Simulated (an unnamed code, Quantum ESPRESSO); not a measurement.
# Cl-SiSi-Cl chair, 1 layer: the energy at a withheld member of a series

**Set-up.** Quantum ESPRESSO 7.5, PBE, GBRV ultrasoft. Cell and atoms are first relaxed; each strained cell is then held and the atoms relax in it. A periodic run with 15 Å of vacuum in the starting cell gives the vacuum levels, and bands follow along a path. The series steps biaxial strain. Energies count from the lowest.

| biaxial strain | energy (eV) |
| --- | --- |
| -4 % | 0.1044 |
| -3 % | 0.0575 |
| -2 % | 0.0251 |
| 0 % | 0.0000 |
| 1 % | 0.0056 |
| 2 % | 0.0221 |
| 3 % | 0.0486 |
| 4 % | 0.0843 |

To predict: What is the energy at −1 %?

**Fit.** The rows at -2 % and 0 % give a slope of (0.0000 − (0.0251))/(0 − (−2)) = −0.01255, so a straight line gives 0.0126 eV. A parabola through these and the row at -3 % gives 0.0059 eV.

What the calculation gave: 0.0062 eV. The line misses by +0.0064 and the parabola by −0.0003 eV. The parabola does better.

Caveats: Semilocal gaps are too small; the 1×1 cell can't ripple over many cells under compression as a free sheet would. No spin-orbit coupling.

Measured cost of this study's runs, whether or not they are used above (PBE, SiCl, 4 atoms), all on 4 MPI ranks of Intel Xeon Platinum 8488C (Sapphire Rapids), shared host:

| program | run | k-mesh | cutoff | runs | wall time |
| --- | --- | --- | --- | --- | --- |
| Quantum ESPRESSO's pw.x | relaxation of atoms | 12×12×1 | 50 Ry | 9 | 33 s to 3.1 min each |
| Quantum ESPRESSO's pw.x | SCF | 12×12×1 | 40 Ry | 9 | 18 to 28 s each |
| Quantum ESPRESSO's pp.x | post-processing | – | – | 9 | 1.7 to 2.3 s each |
| Quantum ESPRESSO's pw.x | bands at fixed density | – | 40 Ry | 9 | 18 to 29 s each |

Each time is that of one step. Some steps read the files of earlier runs, which need not all be listed here.
